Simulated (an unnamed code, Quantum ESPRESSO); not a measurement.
## Mode couplings of MnIr (P4/mmm) in a second program

Wanted: phonons, linewidths and couplings of MnIr (P4/mmm) from a second program. The first relaxation steps of the session are not shown, so no cell shown is the starting entry, unless a step says so.

Main program and level: the unnamed code and Quantum ESPRESSO 7.5; DFT PBEsol, scalar-relativistic, plane waves, PAW, in the first sound run; inputs show where later runs differ.

### Step 1. The cell after earlier relaxation steps

It takes space group P4/mmm (No. 123, tetragonal). The conventional cell has a = 2.624 Å, b = 2.624 Å, c = 3.612 Å, α = 90.00°, β = 90.00°, γ = 90.00°. Mn has 8 Ir at 2.59 Å and 4 Mn at 2.62 Å nearest. Nearest to Ir lie 8 Mn at 2.59 Å and 4 Ir at 2.62 Å. Farther neighbours are not listed.

### Step 2. Relaxing tightly for phonons

Residual forces and stress shift phonon frequencies, so the cell is relaxed again, with tight thresholds and the mesh and smearing of this input. Earlier relaxation steps are not shown.

input.yaml reads:

```yaml
crystal:
  lattice:
    - [2.624465659, 0.0, 0.0]
    - [0.0, 2.624465659, 0.0]
    - [0.0, 0.0, 3.6120636832]
  atoms:
    - { symbol: Mn, position: [0.5, 0.5, 0.5], spin: 1.29 }
    - { symbol: Ir, position: [0.0, 0.0, 0.0], spin: -0.12 }
kpoints:
  mp_grid: { grid: [12, 12, 8] }
hamiltonian:
  xc: pbesol
scf:
  occupations: { method: gaussian, width: 0.15 }
output:
  forces: true
  stress: true
  eigenvalues: true
  populations: true
magnetization:
  spin_polarized: true
relax:
  adjacent_minimum: "off"
  f_tol: 0.001
  max_steps: 60
  cell: { stress_tol: 0.01 }
```

The run is started by

```sh
dft run input.yaml --threads 4 --pin off --max-ram 8192MiB --backend cpu --events-out ev --progress --plain --runs-dir out
```

Numbers of over 12 decimals in the logs are rounded to 6 here.

What it wrote:

```text
[the first part of the log is left out]
  E_ewald      = -4604.017113
  E_core_change = 0.434935  (= ΣΔE_core)
  E_smearing   = -0.023682  (= −TS)
  E_closure    = -0.000000  (closes the sum)
  Σ components = -15668.106112   (vs F -15668.106112, Δ=0.00e0)
--- Forces (eV/Å), atoms counted from 1 ---
  atom   1  Mn     0.00000000     0.00000000     0.00000000
  atom   2  Ir     0.00000000    -0.00000000     0.00000000
  max |Σ_I F_I| component: 4.42e-29 eV/Å
--- Stress (GPa, compression-positive) ---
       -0.000133       0.000000       0.000000
        0.000000      -0.000133       0.000000
        0.000000       0.000000      -0.000185
  P = ⅓ Tr σ = -0.0002 GPa (-0.002 kbar)
--- Band table (eV; the first three rows and the last of 280) ---
  k-point 0 ↑: bands = ["-69.3117", "-56.4376", "-26.2883", "-25.9174", "-25.9174", "-25.2620", "-25.1013", "-25.1013", "13.1351", "16.4952", "16.7109", "20.5941", "20.5941", "21.3171", "22.5741", "22.8165", "24.3998", "24.8303", "24.8303", "26.0719", "35.7363"]
  k-point 1 ↑: bands = ["-69.3116", "-56.4377", "-26.2722", "-25.9134", "-25.9134", "-25.2830", "-25.1056", "-25.1056", "13.3452", "16.6177", "16.7774", "20.6970", "20.6970", "21.1904", "22.6275", "22.6775", "24.3339", "24.5582", "24.5582", "25.2445", "36.6183"]
  k-point 2 ↑: bands = ["-69.3115", "-56.4379", "-26.2300", "-25.9035", "-25.9035", "-25.3368", "-25.1161", "-25.1161", "13.9194", "16.9497", "16.9531", "20.8730", "21.0023", "21.0023", "22.3033", "22.7765", "23.5126", "23.8817", "23.8817", "24.1546", "37.9495"]
  k-point 139 ↓: bands = ["-69.2929", "-55.1000", "-26.4847", "-26.4847", "-26.0947", "-24.1379", "-24.1379", "-24.0160", "16.6904", "18.3814", "18.3814", "20.5206", "21.3105", "21.3105", "22.3691", "23.8216", "25.0748", "25.6883", "32.0066", "32.0066", "33.4933"]
--- Relaxed structure (3 steps of the walk, 3 accepted, 1 SCFs on fresh bases) ---
  F+E_penalty+E_count = -15668.10611196 eV   max|allowed force component| = 2.209e-29 eV/Å   (the final SCF, on the basis selected at the relaxed cell)
  cell:  # Å, volume = 24.8803 Å³
    - [2.624287, 0, 0.0]
    - [0, 2.624287, 0.0]
    - [0.0, 0.0, 3.612705]
  atoms:
    - { symbol: Mn, position: [0.5, 0.5, 0.5] }
    - { symbol: Ir, position: [0, 0, 0.0] }
--- Löwdin populations: 2 sites ---
  site symbol       q [e]    m [muB]
     0     Mn     14.7996     1.2058
     1     Ir     16.8107    -0.1152
  spilling = 0.012178 (of n_electrons = 32.000000)
```

Elapsed: 12 s, on 4 threads of Arm Neoverse V1, shared host; peak memory 0.44 GiB; 44 s of CPU time.

Little changed from the start: no atom moved by 0.005 Å and no cell edge by 0.1 %.

Numbers from this step:

```
magnetization          : 1.072 μB
absolute magnetization : 1.344 μB
site moments           : 1.168, -0.1030 μB
pressure               : -1.51e-4 GPa
volume per atom        : 12.44 Å³
metallic on mesh       : yes
gap on the k-mesh      : 0 eV
```

The largest force is now zero by symmetry and the largest stress component 1.9e-4 GPa.

### Step 3. Ground state with pw.x

ph.x needs a tightly converged ground state on the same k mesh; the cell is that of the step before.

This step: DFT PBEsol, scalar-relativistic, plane waves, GBRV ultrasoft pseudopotentials (Quantum ESPRESSO 7.5).

pw.in reads:

```
&CONTROL
  calculation = 'scf'
  prefix      = 'x'
  outdir      = './tmp'
  pseudo_dir  = './pseudo'
  tprnfor     = .true.
  tstress     = .true.
/
&SYSTEM
  ibrav                     = 6
  celldm(1)                 = 4.95918371
  celldm(3)                 = 1.37664262
  nat                       = 2
  ntyp                      = 2
  ecutwfc                   = 52.0
  ecutrho                   = 416.0
  occupations               = 'smearing'
  smearing                  = 'fd'
  degauss                   = 0.00734986
  nbnd                      = 25
  nspin                     = 2
  starting_magnetization(1) = 0.085
  starting_magnetization(2) = -0.007
/
&ELECTRONS
  conv_thr    = 1.0d-11
  mixing_beta = 0.5
/
ATOMIC_SPECIES
 Mn     54.9380  Mn.upf
 Ir    192.2170  Ir.upf
ATOMIC_POSITIONS crystal
 Mn     0.500000000   0.500000000   0.500000000
 Ir     0.000000000   0.000000000   0.000000000
K_POINTS automatic
 8 8 6 0 0 0
```

The run is started by

```sh
OMP_NUM_THREADS=1 mpirun -n 4 pw.x -nk 4 -in pw.in > pw.x.log
```

What it wrote:

```text
Program PWSCF v.7.5

     This program is part of the open-source Quantum ESPRESSO suite
     for quantum simulation of materials; please cite
         "P. Giannozzi et al., J. Phys.:Condens. Matter 21 395502 (2009);
         "P. Giannozzi et al., J. Phys.:Condens. Matter 29 465901 (2017);
         "P. Giannozzi et al., J. Chem. Phys. 152 154105 (2020);
     in publications or presentations arising from this work. More details at

     G-vector sticks info
     --------------------
     sticks:   dense  smooth     PW     G-vecs:    dense   smooth      PW
     Sum         805     405    137                24025     8531    1561

     Using Slab Decomposition

     bravais-lattice index     =            6
     lattice parameter (alat)  =       4.9592  a.u.
     unit-cell volume          =     167.9004 (a.u.)^3
     number of atoms/cell      =            2
     number of atomic types    =            2
     number of electrons       =        30.00
     number of Kohn-Sham states=           25
     kinetic-energy cutoff     =      52.0000  Ry
     charge density cutoff     =     416.0000  Ry
     scf convergence threshold =      1.0E-11
     mixing beta               =       0.5000
     number of iterations used =            8  plain     mixing
     Exchange-correlation= SLA  PW   PSX  PSC
                           (   1   4  10   8   0   0   0)

     celldm(1)=   4.959184  celldm(2)=   0.000000  celldm(3)=   1.376643
     celldm(4)=   0.000000  celldm(5)=   0.000000  celldm(6)=   0.000000

     crystal axes: (cart. coord. in units of alat)
               a(1) = (   1.000000   0.000000   0.000000 )
               a(2) = (   0.000000   1.000000   0.000000 )
               a(3) = (   0.000000   0.000000   1.376643 )

     reciprocal axes: (cart. coord. in units 2 pi/alat)
               b(1) = (  1.000000  0.000000  0.000000 )
               b(2) = (  0.000000  1.000000  0.000000 )
               b(3) = (  0.000000  0.000000  0.726405 )

     PseudoPot. # 1 for Mn read from file:
     ./pseudo/Mn.upf
     Pseudo is Ultrasoft + core correction, Zval = 15.0
     Using radial grid of  859 points,  6 beta functions with:
                l(1) =   0
                l(2) =   0
                l(3) =   1
                l(4) =   1
                l(5) =   2
                l(6) =   2
     Q(r) pseudized with  8 coefficients,  rinner =    0.950   0.950   0.950
                                                       0.950   0.950

     PseudoPot. # 2 for Ir read from file:
     ./pseudo/Ir.upf
     Pseudo is Ultrasoft + core correction, Zval = 15.0
     Using radial grid of  983 points,  7 beta functions with:
                l(1) =   0
                l(2) =   0
                l(3) =   1
                l(4) =   1
                l(5) =   1
                l(6) =   2
                l(7) =   2
     Q(r) pseudized with  8 coefficients,  rinner =    1.400   1.400   1.400
                                                       1.400   1.400

     atomic species   valence    mass     pseudopotential
     Mn               15.00    54.93800     Mn( 1.00)
     Ir               15.00   192.21700     Ir( 1.00)

     Starting magnetic structure
     atomic species   magnetization
     Mn              0.085
     Ir             -0.007

     16 Sym. Ops., with inversion, found

   Cartesian axes

     site n.     atom                  positions (alat units)
         1        Mn     tau(   1) = (   0.5000000   0.5000000   0.6883213  )
         2        Ir     tau(   2) = (   0.0000000   0.0000000   0.0000000  )

     number of k points=    60  Fermi-Dirac smearing, width (Ry)=  0.0073
                       cart. coord. in units 2pi/alat
        k(    1) = (   0.0000000   0.0000000   0.0000000), wk =   0.0026042
        k(    2) = (   0.0000000   0.0000000   0.1210675), wk =   0.0052083
        k(    3) = (   0.0000000   0.0000000   0.2421350), wk =   0.0052083
        k(    4) = (   0.0000000   0.0000000  -0.3632025), wk =   0.0026042
        k(    5) = (   0.0000000   0.1250000   0.0000000), wk =   0.0104167
        k(    6) = (   0.0000000   0.1250000   0.1210675), wk =   0.0208333
        k(    7) = (   0.0000000   0.1250000   0.2421350), wk =   0.0208333
        k(    8) = (   0.0000000   0.1250000  -0.3632025), wk =   0.0104167
        k(    9) = (   0.0000000   0.2500000   0.0000000), wk =   0.0104167
        k(   10) = (   0.0000000   0.2500000   0.1210675), wk =   0.0208333
        k(   11) = (   0.0000000   0.2500000   0.2421350), wk =   0.0208333
        k(   12) = (   0.0000000   0.2500000  -0.3632025), wk =   0.0104167
        k(   13) = (   0.0000000   0.3750000   0.0000000), wk =   0.0104167
        k(   14) = (   0.0000000   0.3750000   0.1210675), wk =   0.0208333
        k(   15) = (   0.0000000   0.3750000   0.2421350), wk =   0.0208333
        k(   16) = (   0.0000000   0.3750000  -0.3632025), wk =   0.0104167
[...]
k(   53) = (   0.3750000  -0.5000000   0.0000000), wk =   0.0104167
        k(   54) = (   0.3750000  -0.5000000   0.1210675), wk =   0.0208333
        k(   55) = (   0.3750000  -0.5000000   0.2421350), wk =   0.0208333
        k(   56) = (   0.3750000  -0.5000000  -0.3632025), wk =   0.0104167
        k(   57) = (  -0.5000000  -0.5000000   0.0000000), wk =   0.0026042
        k(   58) = (  -0.5000000  -0.5000000   0.1210675), wk =   0.0052083
        k(   59) = (  -0.5000000  -0.5000000   0.2421350), wk =   0.0052083
        k(   60) = (  -0.5000000  -0.5000000  -0.3632025), wk =   0.0026042

     Dense  grid:    24025 G-vectors     FFT dimensions: (  36,  36,  45)

     Smooth grid:     8531 G-vectors     FFT dimensions: (  24,  24,  32)

     Check: negative core charge=   -0.000022
     Generating pointlists ...
     new r_m :   0.4071 (alat units)  2.0187 (a.u.) for type    1
     new r_m :   0.4071 (alat units)  2.0187 (a.u.) for type    2

     Initial potential from superposition of free atoms

     starting charge      28.9999, renormalised to      30.0000

     negative rho (up, down):  1.846E-01 1.873E-01
     Starting wfcs are   25 randomized atomic wfcs

     Self-consistent Calculation

     iteration #  1     ecut=    52.00 Ry     beta= 0.50
     Davidson diagonalization with overlap
     ethr =  1.00E-02,  avg # of iterations =  4.6

     negative rho (up, down):  1.549E-01 1.577E-01

     total energy              =    -392.22538478 Ry
     estimated scf accuracy    <       1.94766157 Ry

     total magnetization       =     0.56 Bohr mag/cell
[...]
iteration #  4     ecut=    52.00 Ry     beta= 0.50
     Davidson diagonalization with overlap
     ethr =  2.30E-03,  avg # of iterations =  2.0

     negative rho (up, down):  1.541E-01 1.558E-01

     total energy              =    -392.76268813 Ry
     estimated scf accuracy    <       0.02351390 Ry

     total magnetization       =     0.85 Bohr mag/cell
     absolute magnetization    =     1.05 Bohr mag/cell

     iteration #  5     ecut=    52.00 Ry     beta= 0.50
     Davidson diagonalization with overlap
     ethr =  7.84E-05,  avg # of iterations =  4.5

     negative rho (up, down):  1.534E-01 1.556E-01

     total energy              =    -392.76517893 Ry
     estimated scf accuracy    <       0.00055324 Ry

     total magnetization       =     0.85 Bohr mag/cell
     absolute magnetization    =     1.07 Bohr mag/cell

     iteration #  6     ecut=    52.00 Ry     beta= 0.50
     Davidson diagonalization with overlap
     ethr =  1.84E-06,  avg # of iterations =  4.0

     negative rho (up, down):  1.532E-01 1.557E-01

     total energy              =    -392.76537528 Ry
     estimated scf accuracy    <       0.00011789 Ry

     total magnetization       =     0.88 Bohr mag/cell
     absolute magnetization    =     1.11 Bohr mag/cell

     iteration #  7     ecut=    52.00 Ry     beta= 0.50
     Davidson diagonalization with overlap
     ethr =  3.93E-07,  avg # of iterations =  1.3

     negative rho (up, down):  1.531E-01 1.559E-01

     total energy              =    -392.76547097 Ry
     estimated scf accuracy    <       0.00008633 Ry

     total magnetization       =     0.90 Bohr mag/cell
     absolute magnetization    =     1.15 Bohr mag/cell

     iteration #  8     ecut=    52.00 Ry     beta= 0.50
     Davidson diagonalization with overlap
     ethr =  2.88E-07,  avg # of iterations =  1.1

     negative rho (up, down):  1.531E-01 1.561E-01

     total energy              =    -392.76548657 Ry
     estimated scf accuracy    <       0.00006294 Ry

     total magnetization       =     0.94 Bohr mag/cell
     absolute magnetization    =     1.19 Bohr mag/cell

     iteration #  9     ecut=    52.00 Ry     beta= 0.50
     Davidson diagonalization with overlap
     ethr =  2.10E-07,  avg # of iterations =  2.0

     negative rho (up, down):  1.528E-01 1.561E-01

     total energy              =    -392.76542024 Ry
     estimated scf accuracy    <       0.00004191 Ry

     total magnetization       =     1.01 Bohr mag/cell
     absolute magnetization    =     1.28 Bohr mag/cell

     iteration # 10     ecut=    52.00 Ry     beta= 0.50
     Davidson diagonalization with overlap
     ethr =  1.40E-07,  avg # of iterations =  2.1

     negative rho (up, down):  1.529E-01 1.561E-01

     total energy              =    -392.76572997 Ry
     estimated scf accuracy    <       0.00001672 Ry

     total magnetization       =     1.10 Bohr mag/cell
     absolute magnetization    =     1.41 Bohr mag/cell

     iteration # 11     ecut=    52.00 Ry     beta= 0.50
     Davidson diagonalization with overlap
     ethr =  5.57E-08,  avg # of iterations =  1.0

     negative rho (up, down):  1.528E-01 1.562E-01

     total energy              =    -392.76569340 Ry
     estimated scf accuracy    <       0.00000153 Ry

     total magnetization       =     1.10 Bohr mag/cell
     absolute magnetization    =     1.40 Bohr mag/cell

     iteration # 12     ecut=    52.00 Ry     beta= 0.50
     Davidson diagonalization with overlap
     ethr =  5.10E-09,  avg # of iterations =  3.0

     negative rho (up, down):  1.528E-01 1.562E-01

     total energy              =    -392.76573098 Ry
     estimated scf accuracy    <       0.00000154 Ry

     total magnetization       =     1.13 Bohr mag/cell
     absolute magnetization    =     1.44 Bohr mag/cell

     iteration # 13     ecut=    52.00 Ry     beta= 0.50
     Davidson diagonalization with overlap
     ethr =  5.10E-09,  avg # of iterations =  2.0

     negative rho (up, down):  1.528E-01 1.562E-01

     total energy              =    -392.76573677 Ry
     estimated scf accuracy    <       0.00000017 Ry

     total magnetization       =     1.12 Bohr mag/cell
     absolute magnetization    =     1.43 Bohr mag/cell

     iteration # 14     ecut=    52.00 Ry     beta= 0.50
     Davidson diagonalization with overlap
     ethr =  5.70E-10,  avg # of iterations =  2.0

     negative rho (up, down):  1.528E-01 1.562E-01

     total energy              =    -392.76573686 Ry
     estimated scf accuracy    <       0.00000002 Ry

     total magnetization       =     1.11 Bohr mag/cell
     absolute magnetization    =     1.42 Bohr mag/cell

     iteration # 15     ecut=    52.00 Ry     beta= 0.50
     Davidson diagonalization with overlap
     ethr =  7.43E-11,  avg # of iterations =  2.7

     negative rho (up, down):  1.528E-01 1.562E-01

     total energy              =    -392.76573711 Ry
     estimated scf accuracy    <          8.7E-10 Ry

     total magnetization       =     1.11 Bohr mag/cell
     absolute magnetization    =     1.42 Bohr mag/cell

     iteration # 16     ecut=    52.00 Ry     beta= 0.50
     Davidson diagonalization with overlap
     ethr =  2.91E-12,  avg # of iterations =  2.1

     negative rho (up, down):  1.528E-01 1.562E-01

     total energy              =    -392.76573711 Ry
     estimated scf accuracy    <          4.4E-11 Ry

     total magnetization       =     1.11 Bohr mag/cell
     absolute magnetization    =     1.42 Bohr mag/cell

     iteration # 17     ecut=    52.00 Ry     beta= 0.50
     Davidson diagonalization with overlap
     ethr =  1.47E-13,  avg # of iterations =  2.1

     negative rho (up, down):  1.528E-01 1.562E-01

     total energy              =    -392.76573711 Ry
     estimated scf accuracy    <          4.9E-11 Ry

     total magnetization       =     1.11 Bohr mag/cell
     absolute magnetization    =     1.42 Bohr mag/cell

     iteration # 18     ecut=    52.00 Ry     beta= 0.50
     Davidson diagonalization with overlap
     ethr =  1.47E-13,  avg # of iterations =  2.2

     negative rho (up, down):  1.528E-01 1.562E-01

     Magnetic moment per site  (integrated on atomic sphere of radius R)
     atom   1 (R=0.407)  charge= 13.6498  magn=  1.2225
     atom   2 (R=0.407)  charge= 12.4419  magn= -0.1198

     End of self-consistent calculation

     Number of k-points >= 100: set verbosity='high' to print the bands.

     the Fermi energy is    22.7071 ev

!    total energy              =    -392.76573711 Ry
     estimated scf accuracy    <          1.1E-12 Ry
     smearing contrib. (-TS)   =      -0.00518089 Ry
     internal energy E=F+TS    =    -392.76055622 Ry

     The total energy is F=E-TS. E is the sum of the following terms:
     one-electron contribution =     -86.67424283 Ry
     hartree contribution      =      67.25670385 Ry
     xc contribution           =     -76.51325675 Ry
     ewald contribution        =    -296.82976050 Ry

     total magnetization       =     1.11 Bohr mag/cell
     absolute magnetization    =     1.42 Bohr mag/cell

     convergence has been achieved in  18 iterations

     negative rho (up, down):  1.528E-01 1.562E-01

     Forces acting on atoms (cartesian axes, Ry/au):

     atom    1 type  1   force =     0.00000000    0.00000000    0.00000000
     atom    2 type  2   force =     0.00000000    0.00000000    0.00000000

     Total force =     0.000000     Total SCF correction =     0.000000

     Computing stress (Cartesian axis) and pressure

     negative rho (up, down):  1.528E-01 1.562E-01
          total   stress  (Ry/bohr**3)                   (kbar)     P=        2.49
   0.00002413   0.00000000   0.00000000            3.55        0.00        0.00
   0.00000000   0.00002413   0.00000000            0.00        3.55        0.00
   0.00000000   0.00000000   0.00000251            0.00        0.00        0.37

     Writing all to output data dir ./tmp/x.save/ :
     XML data file, charge density, pseudopotentials, collected wavefunctions

   JOB DONE.
```

Hardware: 4 MPI ranks.

Numbers from this step:

| Quantity | Value |
| --- | --- |
| pressure | 0.249 GPa |
| magnetization | 1.11 μB |

With these potentials, mesh and smearing the cell is at 0.25 GPa.

(Part 1 of 4 ends here.)

[Logs are printed without paths, hosts, clocks, repeated set-up lines and the standing remarks that a program may print on its own settings, such as how far it seeks lower states.]

[Hosts, paths, dates, database ids (printed as entryN), source tags and the programs' standing remarks are cut or masked in the printed files.]
